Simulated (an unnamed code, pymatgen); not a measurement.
# An unknown phase: cell and symmetry from its lines

The list is the powder pattern of one crystalline phase, taken with Co Kα (mean) X-rays, λ = 1.79026 Å. It contains Bi, Sn and Si.

Calculated pattern (pymatgen): kinematic powder X-ray diffraction, neutral independent atoms without anomalous dispersion, Lorentz-polarisation factor of an unpolarised beam without monochromator, no thermal factor. The library's third form-factor coefficient of Sn was corrected from 2.118 to 2.78. Listed are the 25 strongest lines between 0° and 70°.

2θ in degrees (relative intensity): 16.023 (14), 18.035 (17), 26.652 (8.9), 30.357 (32), 30.754 (36), 32.370 (31), 35.881 (13), 36.537 (5.9), 39.160 (86), 39.879 (100), 41.527 (28), 45.796 (53), 48.000 (3.0), 48.213 (6.0), 53.293 (10), 54.629 (14), 54.902 (8.8), 56.095 (7.9), 57.061 (18), 58.275 (2.7), 63.235 (27), 65.343 (5.6), 66.007 (7.8), 67.148 (8.2), 69.490 (15)

Q: What are the crystal system, the lattice parameters and the possible space groups?

A cell with orthorhombic axes accounts for every line: 1/d² = h²/a² + k²/b² + l²/c². Least squares over the listed lines gives 1/a² = 0.071179, 1/b² = 0.016576 and 1/c² = 0.007665 Å⁻².

| 2θ (°) | 1/d² obs | hkl | 1/d² calc |
| --- | --- | --- | --- |
| 16.023 | 0.02424 | 011 | 0.02424 |
| 18.035 | 0.03066 | 002 | 0.03066 |
| 26.652 | 0.06630 | 020 | 0.06631 |
| 30.357 | 0.08556 | 013 | 0.08556 |
| 30.754 | 0.08776 | 110 | 0.08776 |
| 32.370 | 0.09697 | 022 | 0.09696 |
| 35.881 | 0.11842 | 112 | 0.11841 |
| 36.537 | 0.12264 | 004 | 0.12264 |
| 39.160 | 0.14016 | 103 | 0.14016 |
| 39.879 | 0.14515 | 121 | 0.14515 |
| 41.527 | 0.15685 | 031 | 0.15685 |
| 45.796 | 0.18894 | 024 | 0.18894 |
| 48.000 | 0.20647 | 123 | 0.20647 |
| 48.213 | 0.20820 | 015 | 0.20820 |
| 53.293 | 0.25103 | 132 | 0.25103 |
| 54.629 | 0.26279 | 105 | 0.26280 |
| 54.902 | 0.26522 | 040 | 0.26522 |
| 56.095 | 0.27593 | 006 | 0.27593 |

(The table shows the first 18 lines; the rest index alike.) Cell: a = 3.7482 Å, b = 7.7670 Å, c = 11.4222 Å; volume 332.5 Å³. The axes may be named in another order, which changes the symbols below.

All indices obey h+k+l=2n, so the lattice is body-centred (I). The space group sets no further condition on zones or rows. Absences alone leave I222, I2_12_12_1, I2mm, Im2m, Imm2 and Immm; intensities must choose among them.

The lines alone don't give the cell's content. In the model, 2 formula units of SiSn4Bi fill the cell, 27.7 Å³ a site, density 7.11 g/cm³.

The pattern was computed from this structure, SiSn4Bi, Immm (no. 71):

```
site  atom    x       y       z
  2a    Bi    0       0       0
  8l    Sn  1/2  0.7077  0.1378
  2d    Si    0     1/2       0
```

A made-up structure: cell and coordinates come from a r2SCAN relaxation of a made-up starting structure.

Measured cost of the runs behind these results (SiSn4Bi), all on 4 threads of Intel Xeon Platinum 8488C (Sapphire Rapids), shared host:

| program | run | level | atoms | k-mesh | cutoff | wall time |
| --- | --- | --- | --- | --- | --- | --- |
| pymatgen | X-ray powder pattern | – | – | – | – | 1.8 s |
| unnamed code | cell relaxation | r2SCAN | 6 | 8×8×8 | 500 eV | 2.1 min |

[Logs are printed without paths, hosts, clocks, repeated set-up lines and the standing remarks that a program may print on its own settings, such as how far it seeks lower states.]

[A formula made up here can match a known compound.]
